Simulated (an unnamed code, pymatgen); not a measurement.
**What does TiRuSe2S2 look like in a diffractometer?**

Space group P2/m (no. 10), a = 5.5581 Å, b = 3.3947 Å, c = 5.8704 Å, β = 92.47°.

```csv
site,atom,x,y,z
1e,Ru,1/2,1/2,0
2m,Se,0.3331,0,0.7282
1a,Ti,0,0,0
2n,S,0.8279,1/2,0.7531
```

The structure is made up (other elements in a known structure type) and was relaxed with DFT (PBEsol) in that symmetry; it need not be stable.

Predict the lines for X-rays of λ = 0.4959 Å, 0° to 14° (lines of intensity 1 or more), with isotropic B of 1.02 Å² (Ru), 1.16 Å² (Se), 1.48 Å² (Ti) and 1.42 Å² (S).

| 2θ (°) | d (Å) | I | hkl |
| --- | --- | --- | --- |
| 4.846 | 5.8649 | 54.3 | 001 |
| 5.118 | 5.5529 | 27.1 | 100 |
| 6.897 | 4.1220 | 19.0 | 1 0 -1 |
| 7.201 | 3.9482 | 1.2 | 101 |
| 8.377 | 3.3947 | 1.0 | 010 |
| 9.682 | 2.9380 | 7.2 | 011 |
| 9.701 | 2.9325 | 2.7 | 002 |
| 9.822 | 2.8963 | 1.8 | 110 |
| 11.055 | 2.5740 | 100.0 | 111 |
| 11.149 | 2.5524 | 47.8 | 2 0 -1 |
| 12.830 | 2.2191 | 11.3 | 012 |
| 13.250 | 2.1492 | 5.0 | 210 |
| 13.665 | 2.0842 | 36.3 | 1 1 -2 |
| 13.819 | 2.0610 | 10.6 | 2 0 -2 |
| 13.977 | 2.0379 | 19.4 | 112 |

The strongest lines are 111 at 11.05°, 001 at 4.85° and 2 0 -1 at 11.15°. These are simulated lines (pymatgen; kinematic powder X-ray diffraction, neutral independent atoms without anomalous dispersion, Lorentz-polarisation factor of an unpolarised beam without monochromator).

Intensity goes as |F|² × multiplicity × Lorentz-polarisation factor, with F = Σ f exp(−B s²) × Σ exp 2πi(hx + ky + lz) over the elements, s = sin θ/λ (f in electrons):

| hkl | s (Å⁻¹) | Ru: f·T × phase sum | Se: f·T × phase sum | Ti: f·T × phase sum | S: f·T × phase sum | abs F | m | LP | I |
| --- | --- | --- | --- | --- | --- | --- | --- | --- | --- |
| 111 | 0.194 | 33.95 × (1.00) | 26.05 × (1.85) | 15.34 × (1.00) | 10.68 × (1.75) | 116.2 | 4 | 212.6 | 100.0 |
| 210 | 0.233 | 31.50 × (-1.00) | 24.10 × (-1.01) | 13.88 × (1.00) | 9.55 × (1.12) | 31.2 | 4 | 147.3 | 5.0 |
| 1 0 -1 | 0.121 | 38.95 × (-1.00) | 29.98 × (-1.58) | 18.23 × (1.00) | 13.22 × (1.78) | 44.5 | 2 | 549.8 | 19.0 |

For 111, |F| is 95 % of what all atoms in phase would give; for 210 it is 28 %.

Give the powder pattern for neutrons of λ = 1.225 Å, 2θ from 0° to 45° (lines of intensity 0.1 or more; isotropic B of 1.45 Å² (Ru), 1.49 Å² (Se), 1.82 Å² (Ti) and 1.78 Å² (S)).

| 2θ (°) | d (Å) | I | hkl |
| --- | --- | --- | --- |
| 11.989 | 5.8649 | 1.1 | 001 |
| 12.665 | 5.5529 | 100.0 | 100 |
| 17.091 | 4.1220 | 71.0 | 1 0 -1 |
| 24.066 | 2.9380 | 35.0 | 011 |
| 24.112 | 2.9325 | 32.4 | 002 |
| 24.418 | 2.8963 | 10.2 | 110 |
| 25.489 | 2.7765 | 5.4 | 200 |
| 26.825 | 2.6405 | 0.2 | 1 0 -2 |
| 27.035 | 2.6204 | 33.0 | 1 1 -1 |
| 27.531 | 2.5740 | 88.5 | 111 |
| 27.770 | 2.5524 | 42.2 | 2 0 -1 |
| 27.817 | 2.5481 | 7.0 | 102 |
| 28.732 | 2.4686 | 13.8 | 201 |
| 32.044 | 2.2191 | 47.7 | 012 |
| 33.117 | 2.1492 | 25.6 | 210 |
| 34.180 | 2.0842 | 31.3 | 1 1 -2 |
| 34.577 | 2.0610 | 6.0 | 2 0 -2 |
| 34.982 | 2.0379 | 10.5 | 112 |
| 35.731 | 1.9965 | 30.9 | 211 |
| 36.151 | 1.9741 | 14.7 | 202 |
| 36.517 | 1.9550 | 4.2 | 003 |
| 38.250 | 1.8695 | 1.4 | 1 0 -3 |
| 39.341 | 1.8196 | 17.3 | 103 |
| 40.080 | 1.7874 | 6.2 | 3 0 -1 |
| 40.689 | 1.7617 | 6.5 | 2 1 -2 |
| 41.129 | 1.7437 | 5.0 | 301 |
| 42.067 | 1.7065 | 0.2 | 212 |
| 42.306 | 1.6973 | 20.2 | 020 |
| 42.390 | 1.6941 | 0.9 | 013 |
| 43.929 | 1.6376 | 19.4 | 1 1 -3 |
| 44.088 | 1.6320 | 7.9 | 2 0 -3 |
| 44.131 | 1.6304 | 0.2 | 021 |
| 44.284 | 1.6251 | 36.3 | 310 |
| 44.338 | 1.6232 | 14.2 | 120 |
| 44.905 | 1.6038 | 15.8 | 113 |

The strongest lines are 100 at 12.66°, 111 at 27.53° and 1 0 -1 at 17.09°. Calculated with pymatgen: kinematic powder neutron diffraction, constant wavelength, bound coherent scattering lengths of natural elements, Lorentz factor 1/(sin² θ cos θ), nuclear scattering alone.

Intensity goes as |F|² × multiplicity × Lorentz factor, with F = Σ b exp(−B s²) × Σ exp 2πi(hx + ky + lz) over the elements, s = sin θ/λ (b in fm):

| hkl | s (Å⁻¹) | Ru: b·T × phase sum | Se: b·T × phase sum | Ti: b·T × phase sum | S: b·T × phase sum | abs F | m | L | I |
| --- | --- | --- | --- | --- | --- | --- | --- | --- | --- |
| 100 | 0.090 | 6.95 × (-1.00) | 7.87 × (-1.00) | -3.39 × (1.00) | 2.81 × (0.94) | 15.5 | 2 | 82.7 | 100.0 |
| 002 | 0.171 | 6.74 × (1.00) | 7.63 × (-1.93) | -3.26 × (1.00) | 2.70 × (-2.00) | 16.6 | 2 | 23.4 | 32.4 |
| 1 0 -2 | 0.189 | 6.67 × (-1.00) | 7.56 × (1.43) | -3.22 × (1.00) | 2.67 × (-0.87) | 1.4 | 2 | 19.1 | 0.2 |

For 100, |F| is 49 % of what all atoms in phase would give; for 1 0 -2 it is 5 %.

Scattering powers: Ru Z = 44, b = 7.03 fm, Se Z = 34, b = 7.97 fm, Ti Z = 22, b = -3.438 fm and S Z = 16, b = 2.847 fm. Ti scatters neutrons with a negative length.

Run times and hardware (TiRuSe2S2), all on 4 threads of Arm Neoverse V1, shared host:

| program | run | level | atoms | k-mesh | cutoff | wall time |
| --- | --- | --- | --- | --- | --- | --- |
| pymatgen | X-ray powder pattern | – | – | – | – | 1.7 s |
| pymatgen | neutron powder pattern | – | – | – | – | 1.6 s |
| unnamed code | cell relaxation | PBEsol | 6 | 5×8×5 | 420 eV | 47 s |

[Logs are printed without paths, hosts, clocks, repeated set-up lines and the standing remarks that a program may print on its own settings, such as how far it seeks lower states.]

[A formula made up here can match a known compound.]
